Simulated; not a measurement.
# 4-layer Hf2CO2 MXene (AA) in a perpendicular field, part 2 of 3

Aim: how the 4-layer Hf2CO2 MXene (AA) screens a field along its normal, and what the field does to its bands. A positive field points along +c.

Plane-wave DFT, PBE-D3(BJ), built-in PAW.

So far. Step 2 (Relaxing the slab): The lattice constant a goes from 3.289 to 3.336 Å.

**3. Atoms held, field 0, start network**

A sawtooth potential applies the field, turning back in the middle of the vacuum. With the dipole correction the typed value is the field outside the slab. The induced dipole is small, so the SCF threshold is tight.

The cell differs from the one that the last finished run ended in (c 88.012 → 40.571 Å).

Contents of input.yaml:

```yaml
crystal:
  lattice:
    - [3.3363120257, 0.0, 0.0]
    - [-1.6681560129, 2.8893309692, 0.0]
    - [0.0, 0.0, 40.5713642978]
  atoms:
    - { symbol: O, position: [0.3333333333, 0.6666666667, 0.2218313373] }
    - { symbol: Hf, position: [0.6666666667, 0.3333333333, 0.2440384788] }
    - { symbol: C, position: [0.0, 0.0, 0.2776866452] }
    - { symbol: Hf, position: [0.3333333333, 0.6666666667, 0.3113760818] }
    - { symbol: O, position: [0.6666666667, 0.3333333333, 0.3321906372] }
    - { symbol: O, position: [0.3333333333, 0.6666666667, 0.3714721228] }
    - { symbol: Hf, position: [0.6666666667, 0.3333333333, 0.3922868515] }
    - { symbol: C, position: [0.0, 0.0, 0.4259350489] }
    - { symbol: Hf, position: [0.3333333333, 0.6666666667, 0.4595828189] }
    - { symbol: O, position: [0.6666666667, 0.3333333333, 0.4803879121] }
    - { symbol: O, position: [0.3333333333, 0.6666666667, 0.5196120879] }
    - { symbol: Hf, position: [0.6666666667, 0.3333333333, 0.5404171811] }
    - { symbol: C, position: [0.0, 0.0, 0.5740649511] }
    - { symbol: Hf, position: [0.3333333333, 0.6666666667, 0.6077131485] }
    - { symbol: O, position: [0.6666666667, 0.3333333333, 0.6285278772] }
    - { symbol: O, position: [0.3333333333, 0.6666666667, 0.6678093628] }
    - { symbol: Hf, position: [0.6666666667, 0.3333333333, 0.6886239182] }
    - { symbol: C, position: [0.0, 0.0, 0.7223133548] }
    - { symbol: Hf, position: [0.3333333333, 0.6666666667, 0.7559615212] }
    - { symbol: O, position: [0.6666666667, 0.3333333333, 0.7781686627] }
kpoints:
  mp_grid: { grid: [18, 18, 1] }
  band_path:
    path: [[0, 0, 0], [0.5, 0, 0], [0.33333333, 0.33333333, 0], [0, 0, 0]]
    npoints: 16
hamiltonian:
  xc: pbe
  dispersion: d3bj
scf:
  occupations: { method: fermi_dirac, width: 0.02585 }
  convergence: { dr2_threshold: 1.0e-10 }
efield:
  axis: 3
  dipole_correction: true
  ramp_position: 0.97
  ramp_width: 0.06
  amplitude: 0
output:
  dos: { projected: true, e_range: [-6, 5] }
  write_potential: true
  write_density: true
  volumetric_format: npy
  elf: true
```

Started as:

```sh
> dft run input.yaml --threads 4 --pin off --max-ram 16384MiB --backend cpu --events-out ev --progress --plain --runs-dir out
```

Numbers of over 12 decimals in the logs are rounded to 6 here.

The program printed:

```text
[...]
Crystal: 20 atoms, lattice volume = 391.096 Å³
Basis set: ecut = 420 eV, 7767 PW (Γ)
Bands: 164, of which v1, the nominal top of the filled ones, is band 136 counted from 1 (135 counted from 0)
Symmetry: 6 space group operations
k-points: 37 of 324 (time reversal used)
[...]
SCF iter   1: F=—  HF=-131344.694998 eV  |F-HF|=—  |Δ(HF+E_count)|=         —  Δρ=5.49e-3  dr2=2.92e-1  ethr=1.77e-3  p=0.000 e·Å  D=4.64e-13 V/Å  ΔV_dip=-0.00 eV  dr2_dipole=1.35e-8  V_vac-E_F(+/−)=5.29/5.29 eV  ⟨swp⟩=6.7  Hψ=21852  notcnv=0  defer=438
efield: sawtooth ramp at fractional position 0.9700 (set: `efield.ramp_position`, or a place that a band, a saddle search or an elastic batch's reference lends), width 0.0600; the density the first Hamiltonian is built on has a dipole p = 0.000 e·Å; the dipole correction subtracts the counter field D = 4.64e-13 V/Å, which shifts the + side's vacuum level by -0.00 eV against the − side's; the planar-averaged density in the ramp window peaks in size at 1.2e-5 e/Å³
[...]
SCF iter   2: F=—  HF=-131344.665591 eV  |F-HF|=—  |Δ(HF+E_count)|=   2.94e-2  Δρ=2.66e-3  dr2=2.71e-2  ethr=1.07e-4  p=0.000 e·Å  D=1.48e-5 V/Å  ΔV_dip=-0.00 eV  dr2_dipole=2.72e-8  V_vac-E_F(+/−)=4.93/4.93 eV  ⟨swp⟩=2.5  Hψ=8675  notcnv=0  defer=856
[...]
SCF iter  14: F=-131344.663482 eV  HF=-131344.663482 eV  |F-HF|=5.82e-11  |Δ(HF+E_count)|=  6.40e-10  Δρ=9.33e-8  dr2=5.47e-11  ethr=1.00e-12  p=0.000 e·Å  D=6.50e-8 V/Å  ΔV_dip=-0.00 eV  dr2_dipole=6.21e-13  V_vac-E_F(+/−)=4.90/4.90 eV  ⟨swp⟩=13.4  Hψ=25274  notcnv=0
SCF 1 converged in 14 iterations: F = -131344.663482 eV  dr2 = 5.47e-11
[...]
NSCF: frozen V_eff on 49 k-points
efield: sawtooth ramp at fractional position 0.9700 (kept from the solve that this one continues, or follows in the run), width 0.0600; the density the first Hamiltonian is built on has a dipole p = 0.000 e·Å; the dipole correction subtracts the counter field D = 6.50e-8 V/Å, which shifts the + side's vacuum level by -0.00 eV against the − side's; the planar-averaged density in the ramp window peaks in size at 4.2e-6 e/Å³
[...]
SCF converged after 14 iterations
Free energy (F): -131344.663482 eV
[...]
Internal energy: -131344.663482 eV  (E = F + TS)
E sigma→0 (E₀):  -131344.663482 eV
Entropy (-TS):   -0.000000 eV (-0.000 meV/atom)
Fermi energy:    9.233097 eV
Dipole field:    D = -0.000001 V/Å  (p = -0.000001 e·Å, saw-weighted, corrected)
Work function:   Φ+ = 4.9010 eV   Φ− = 4.9010 eV
Levels:          The Fermi level and band energies are counted from a zero that moves with the ramp; work functions are not
[...]
--- Band table (eV; the first three rows and the last of 37) ---
  k-point 0: bands = [... 132 lower, 8.8623, 8.8623, 8.8740, 8.8740, 10.8512, 10.8512, 10.9639, 10.9639, ... 24 higher]
  k-point 1: bands = [... 132 lower, 8.6858, 8.7095, 8.7683, 8.8189, 10.9026, 10.9752, 11.0033, 11.0472, ... 24 higher]
  k-point 2: bands = [... 132 lower, 8.3038, 8.3969, 8.5082, 8.5880, 10.8515, 10.9119, 10.9409, 10.9500, ... 24 higher]
  k-point 36: bands = [... 132 lower, 6.5760, 6.5825, 6.6396, 6.6396, 11.0399, 11.1582, 11.2951, 11.3394, ... 24 higher]
```

Elapsed: 5 min, on 4 threads of Arm Neoverse V1, shared host; peak memory 3.5 GiB.

In the SCF lines HF is the Harris–Foulkes energy and dr2 the Hartree energy of the density residual, in eV; the loop may stop once dr2 is under the threshold and the program's other checks hold. Hψ counts applications of the Hamiltonian.

This step gave:

```yaml
dipole_along_the_normal: -1.50e-6 e·Å
gap_along_the_path: 0.7140 eV
smallest_direct_gap_along_the_path: 1.898 eV
ionisation_energy_upper_face: 5.260 eV
electron_affinity_upper_face: 4.546 eV
gap_the_smaller_of_path_and_mesh: 0.7140 eV
```

The electron's electrostatic potential energy less the Fermi level oscillates, so the rows of the table below give means over windows of 2.96 Å about each position, cut where the curve ends. Its maxima inside the range that stand out by 2 % of the span (Å: eV): 11.3: -8.43, 13.9: -7.07, 17.3: -8.46, 20.6: -7.09, 23.2: -8.46, 26.6: -7.07, 29.3: -8.43. Its minima: 10.1: -9.53, 12.4: -9.74, 16.2: -9.76, 18.3: -9.75, 22.3: -9.75, 24.4: -9.76, 28.2: -9.74, 30.4: -9.53.

Running mean over a fixed 2.7 Å (it still follows the layers) of the planar mean; the ramp of the sawtooth is left out. Electron's electrostatic potential energy less the Fermi level against z; means over each step:

z (Å), electron's electrostatic potential energy less the Fermi level (eV) and a bar from the least value:
```
     5.00       4.90 ##############################
     7.96      -0.04 ###################
    10.92      -8.92 
    13.88      -7.73 ###
    16.84      -8.99 
    19.80      -7.80 ###
    22.76      -8.93 
    25.72      -7.85 ##
    28.68      -8.83 
    31.64      -4.46 ##########
    34.60       4.77 ##############################
```

The density of states has structure finer than the step of the table below, so its rows give means over 0.2 eV, whole bins alone (the curve runs from -6 to 2.35 eV). Peaks (eV: height): -5.89: 51.3, -5.12: 19.8, -4.98: 19.7, -4.51: 32.1, -4.35: 25.1, -4.21: 34.1, -3.99: 20.9.

Density of states against energy, zero at the Fermi level of the run, which the smearing sets inside the gap; means over each step:

```csv
energy (eV),density of states (states/eV a cell)
-5.8,24.7
-5.6,6.71
-5.4,9.36
-5.2,12.6
-5.0,14.6
-4.8,13.3
-4.6,21.0
-4.4,20.3
-4.2,25.0
-4.0,14.8
-3.8,5.93
-3.6,0.536
-3.4,1.60
-3.2,4.58
-3.0,6.61
-2.8,9.82
-2.6,10.7
-2.4,9.71
-2.2,10.3
-2.0,13.5
-1.8,16.5
-1.6,14.7
-1.4,8.39
-1.2,6.64
-1.0,2.96
-0.8,1.79
-0.6,1.41
-0.4,0.474
-0.2,0
0.0,0
0.2,0
0.4,0.325
0.6,0.850
0.8,1.79
1.0,2.48
1.2,4.27
1.4,6.79
1.6,11.1
1.8,9.75
2.0,4.44
2.2,2.32
```

Projected DOS per atom over height of the atomic layer and energy from the Fermi level. Layers: O Hf C Hf O O Hf C Hf O O Hf C Hf O O Hf C Hf O from below.

Ten even steps from '_' (0.00 states/eV) to '@' (3.15 states/eV), each cell a mean:
```
______..________________________..______
__::__::____--__--____--__--____::__::__
__::__::____::__::____::__::____::__::__
________________________________________
________________________________________
________________________________________
________________________________________
________________________________________
________________________________________
____::________::________::________::____
....**........++........++........**....
....==..__....++........++....__..==....
....--..____..--..____..--..____..--....
....--........--........--........--....
____..________..________..________..____
________________________________________
::______----______----______----______::
##......**++......++++......++**......##
@@--....----..__..----..__..----....--@@
**::__..::::..__..::::..__..::::..__::**
--..____....______....______....____..--
....__::****::__::####::__::****::__....
```
Columns: height of the atomic layer (Å) from 9 to 31.6 (not evenly spaced); rows upwards: energy from the Fermi level (eV) from -5.96 to 2.32.

Electronic bands along the path, in eV, zero at the Fermi level of the run, which the smearing sets inside the gap:

```csv
point,band 133,band 134,band 135,band 136,band 137,band 138,band 139,band 140
Γ,-0.37,-0.37,-0.36,-0.36,1.62,1.62,1.73,1.73
halfway,-1.39,-1.33,-1.29,-1.15,1.04,1.15,1.33,1.53
M,-1.64,-1.60,-1.60,-1.54,0.35,0.65,1.03,1.40
halfway,-2.17,-2.06,-1.95,-1.90,1.36,1.51,1.72,1.92
K,-2.66,-2.65,-2.59,-2.59,1.81,1.93,2.06,2.11
halfway,-1.72,-1.54,-1.34,-1.21,1.56,1.61,1.69,1.75
Γ,-0.37,-0.37,-0.36,-0.36,1.62,1.62,1.73,1.73
```

Electrostatic potential energy in the ca plane at fractional y = 0.333, with atoms of Hf and O within 0.2 Å of it. With pseudopotentials it is smooth inside the atoms' cores, unlike the true potential.

Values in eV, 5 rows by 16 columns, each cell a mean:
```
 -1 -22   2   9   0   3  -1 -22   2   9   2   3  14  14  14  14
-11 -29  -6  10 -14 -15 -10 -30  -7  11 -11 -17  14  14  14  14
 -2 -23   2   9   0   2  -1 -23   1   9   1   2  14  14  14  14
  9   5   9   4  -1  10   9   5   9   4  -1  10  14  14  14  14
  9   6   9   3  -1  10   9   6   9   4  -1  10  14  14  14  14
```
Columns run along c (16.0 Å, from fractional 0.51 to 0.90 of the cell; values clipped at the 3rd and 97th percentile), rows up along a (3.3 Å). Atoms in or near the plane, at fractional coordinates: Hf at (0.54, 0.67), O at (0.63, 0.67), Hf at (0.69, 0.67), O at (0.78, 0.67).

ELF in the ca plane at fractional y = 0.333, with atoms of Hf and O within 0.2 Å of it. It is the smooth field of the valence electrons, not physical close to the nuclei.

Ten even steps from '0' (0.04) to '9' (0.84), each cell a mean:
```
00255224420147740014541353102676200255224420
02899721211598982059994121027989602799721211
14999930002785794179996100048759814999930001
03999820101797894169995111038879813899830111
01577412310378861036862132015898401577512310
12122146520124410111212564101343012122136520
45411378631210002553115875221000045411378631
57521478632210003663126885222000157521478732
23200267621101101331014774111110023210257631
```
Columns run along c (16.0 Å, from fractional 0.36 to 0.75 of the cell), rows up along a (3.3 Å). Atoms in or near the plane, at fractional coordinates: Hf at (0.39, 0.67), O at (0.48, 0.67), Hf at (0.54, 0.67), O at (0.63, 0.67), Hf at (0.69, 0.67).

Valence density in the ca plane at fractional y = 0.333, with atoms of Hf and O within 0.2 Å of it. It is the smooth field of the valence electrons, not physical close to the nuclei.

Ten steps, logarithmic in the rise over the least value, from '0' (0 e/Å³) to '9' (29 e/Å³), each cell a mean:
```
01344210000122210023431100001221001244210000
03688520000245421147873100013554102688520000
04899720000256631269985100014665213799730000
03799620000256531158984100013564203799620000
02466410000134310035652100002332101466410000
01122111111111100012221111111110001122111111
01100011112210000111001111122100001100011112
11100011112210000111001111222100001100011112
01111111111110000011111111111100001111111111
```
Columns run along c (16.0 Å, from fractional 0.21 to 0.61 of the cell), rows up along a (3.3 Å). Atoms in or near the plane, at fractional coordinates: Hf at (0.24, 0.67), O at (0.33, 0.67), Hf at (0.39, 0.67), O at (0.48, 0.67), Hf at (0.54, 0.67).

The gap is 0.71 eV, with the valence edge 5.26 eV and the conduction edge 4.55 eV under the upper vacuum level. Spin-orbit coupling, left out in this run, matters for the bands of elements this heavy.

**4. Single point, field 0.1 V/Å**

input.yaml, as its differences from that of step 3:

```diff
@@ -40,7 +40,6 @@
   dipole_correction: true
-  ramp_position: 0.97
-  ramp_width: 0.06
-  amplitude: 0
+  ramp_position: 0.9642
+  ramp_width: 0.0715
+  amplitude: 0.1
 output:
-  dos: { projected: true, e_range: [-6, 5] }
   write_potential: true
@@ -48,2 +47 @@
   volumetric_format: npy
-  elf: true
```

The program printed:

```text
[...]
Crystal: 20 atoms, lattice volume = 391.096 Å³
Basis set: ecut = 420 eV, 7767 PW (Γ)
Bands: 164, of which v1, the nominal top of the filled ones, is band 136 counted from 1 (135 counted from 0)
Symmetry: 6 space group operations
k-points: 37 of 324 (time reversal used)
[...]
k-point 0: bands = [... 132 lower, 8.8607, 8.8607, 8.9766, 8.9766, 10.8158, 10.8158, 10.9575, 10.9575, ... 24 higher]
  k-point 1: bands = [... 132 lower, 8.6684, 8.7602, 8.7662, 8.8858, 10.8651, 10.9428, 10.9792, 11.0325, ... 24 higher]
  k-point 2: bands = [... 132 lower, 8.3494, 8.3873, 8.5026, 8.6392, 10.7957, 10.8634, 10.9499, 11.0434, ... 24 higher]
  k-point 36: bands = [... 132 lower, 6.5725, 6.6201, 6.6886, 6.7616, 11.0175, 11.1510, 11.2470, 11.4164, ... 24 higher]
[key lines of the parts left out:]
SCF converged after 17 iterations
Free energy (F): -131344.669131 eV
Fermi energy:    9.266832 eV
Dipole field:    D = 0.052274 V/Å  (p = 0.112982 e·Å, saw-weighted, corrected)
```

It took 5.5 min on 4 threads; peak memory 3.2 GiB.

The dipole is 0.113 e·Å, and the gap 0.595 eV.

**5. Atoms held, field -0.1 V/Å**

input.yaml, as its differences from that of step 4:

```diff
@@ -42,3 +42,3 @@
   ramp_width: 0.0715
-  amplitude: 0.1
+  amplitude: -0.1
 output:
```

The program printed:

```text
[...]
Crystal: 20 atoms, lattice volume = 391.096 Å³
Basis set: ecut = 420 eV, 7767 PW (Γ)
Bands: 164, of which v1, the nominal top of the filled ones, is band 136 counted from 1 (135 counted from 0)
Symmetry: 6 space group operations
k-points: 37 of 324 (time reversal used)
[...]
k-point 0: bands = [... 132 lower, 8.8605, 8.8605, 8.9764, 8.9764, 10.8156, 10.8156, 10.9573, 10.9573, ... 24 higher]
  k-point 1: bands = [... 132 lower, 8.6682, 8.7600, 8.7660, 8.8856, 10.8649, 10.9426, 10.9790, 11.0323, ... 24 higher]
  k-point 2: bands = [... 132 lower, 8.3492, 8.3872, 8.5024, 8.6391, 10.7955, 10.8632, 10.9497, 11.0432, ... 24 higher]
  k-point 36: bands = [... 132 lower, 6.5723, 6.6199, 6.6884, 6.7614, 11.0173, 11.1508, 11.2468, 11.4163, ... 24 higher]
[key lines of the parts left out:]
SCF converged after 17 iterations
Free energy (F): -131344.669131 eV
Fermi energy:    9.266638 eV
Dipole field:    D = -0.052274 V/Å  (p = -0.112982 e·Å, saw-weighted, corrected)
```

Run time: 5.5 min. Hardware: 4 threads; peak memory 3.2 GiB; 22 min of CPU time.

The dipole is -0.113 e·Å, and the gap 0.595 eV.

**6. Single point, field 0.2 V/Å**

input.yaml, as its differences from that of step 5:

```diff
@@ -42,3 +42,3 @@
   ramp_width: 0.0715
-  amplitude: -0.1
+  amplitude: 0.2
 output:
```

The program printed:

```text
[...]
Crystal: 20 atoms, lattice volume = 391.096 Å³
Basis set: ecut = 420 eV, 7767 PW (Γ)
Bands: 164, of which v1, the nominal top of the filled ones, is band 136 counted from 1 (135 counted from 0)
Symmetry: 6 space group operations
k-points: 37 of 324 (time reversal used)
[...]
k-point 0: bands = [... 132 lower, 8.8970, 8.8970, 9.0900, 9.0900, 10.7361, 10.7361, 10.9293, 10.9293, ... 24 higher]
  k-point 1: bands = [... 132 lower, 8.7020, 8.7854, 8.8673, 8.9883, 10.7808, 10.8680, 10.9259, 11.0494, ... 24 higher]
  k-point 2: bands = [... 132 lower, 8.3561, 8.4318, 8.5210, 8.7324, 10.6893, 10.8226, 10.9815, 11.1522, ... 24 higher]
  k-point 36: bands = [... 132 lower, 6.6091, 6.7250, 6.8020, 6.8851, 10.9579, 11.1068, 11.2448, 11.5194, ... 24 higher]
[key lines of the parts left out:]
SCF converged after 18 iterations
Free energy (F): -131344.686080 eV
Fermi energy:    9.300076 eV
Dipole field:    D = 0.104562 V/Å  (p = 0.225993 e·Å, saw-weighted, corrected)
```

Wall time 5.8 min (4 threads); peak memory 3.2 GiB; 23 min of CPU time.

The dipole is 0.226 e·Å, and the gap 0.436 eV.

(Continued in part 3 of 3.)

[Logs are printed without paths, hosts, clocks, repeated set-up lines and the standing remarks that a program may print on its own settings, such as how far it seeks lower states.]

[Hosts, paths, dates, database ids (printed as entryN), source tags and the programs' standing remarks are cut or masked in the printed files.]

[Maps of the electrostatic potential energy from the program leave out the sawtooth potential of an applied field or a dipole correction, so their vacuum need not be flat; planar profiles and work functions include it.]

[The density of states shown here was stored with 400 of the rows of the run's finer table, so its peaks can read low, often by over a quarter, or be missed, and its means over a window can be off by a tenth or more.]
